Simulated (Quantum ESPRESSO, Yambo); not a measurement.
An input for Yambo 5.3.0 (WS2 (2H monolayer)):

```
optics
bss
bse
em1s
dipoles
rim_cut
rim_w
RandQpts= 3000000
RandGvec= 100 RL
CUTGeo= "slab z"
RandGvecW= 9 RL
Chimod= "HARTREE"
BSKmod= "SEX"
BSEmod= "resonant"
BSSmod= "d"
BSENGexx= 20 Ry
BSENGBlk= 4 Ry
% BSEQptR
 1 | 1 |
%
% BSEBands
 11 | 17 |
%
% BEnRange
 0 | 5 | eV
%
% BDmRange
 0.05 | 0.05 | eV
%
BEnSteps= 101
% BLongDir
 1 | 0 | 0 |
%
% BndsRnXs
 5 | 29 |
%
NGsBlkXs= 4 Ry
% LongDrXs
 1 | 1 | 0 |
%
% KfnQP_E
 1.045 | 1.0 | 1.0 |
%
WRbsWF
FFTGvecs= 30 Ry
```

```sh
OMP_NUM_THREADS=2 mpirun -n 4 yambo -F bse8.in -J bse8 -C bse8 > bse8.log
```

The stored states that it reads are on a 15×15×1 mesh. The cell holds 3 atoms: 1 W and 2 S. Its edges and angles: a = 3.187 Å, b = 3.187 Å, c = 16.000 Å, α = 90.0°, β = 90.0°, γ = 120.0°. Vacuum lies along c.

Estimate wall time and host memory on 4 MPI ranks of Arm Neoverse V1, shared host.

It took 2.9 min; on shared hardware allow 86 s to 5.7 min. Peak host memory was 2.2 GiB.

The kernel grows as the square of the matrix size, and full diagonalisation as its cube.

[Paths, hosts, dates, memory and timing lines, banners, echoed tables and standing remarks are left out of the program output.]

[Logs are printed without paths, hosts, clocks, repeated set-up lines and the standing remarks that a program may print on its own settings, such as how far it seeks lower states.]

[Runs of the session that timed out or met a known fault of the program may be left out.]

[Hosts, paths, dates, database ids (printed as entryN), source tags and the programs' standing remarks are cut or masked in the printed files.]

[This study's Quantum ESPRESSO runs used version 7.5.]
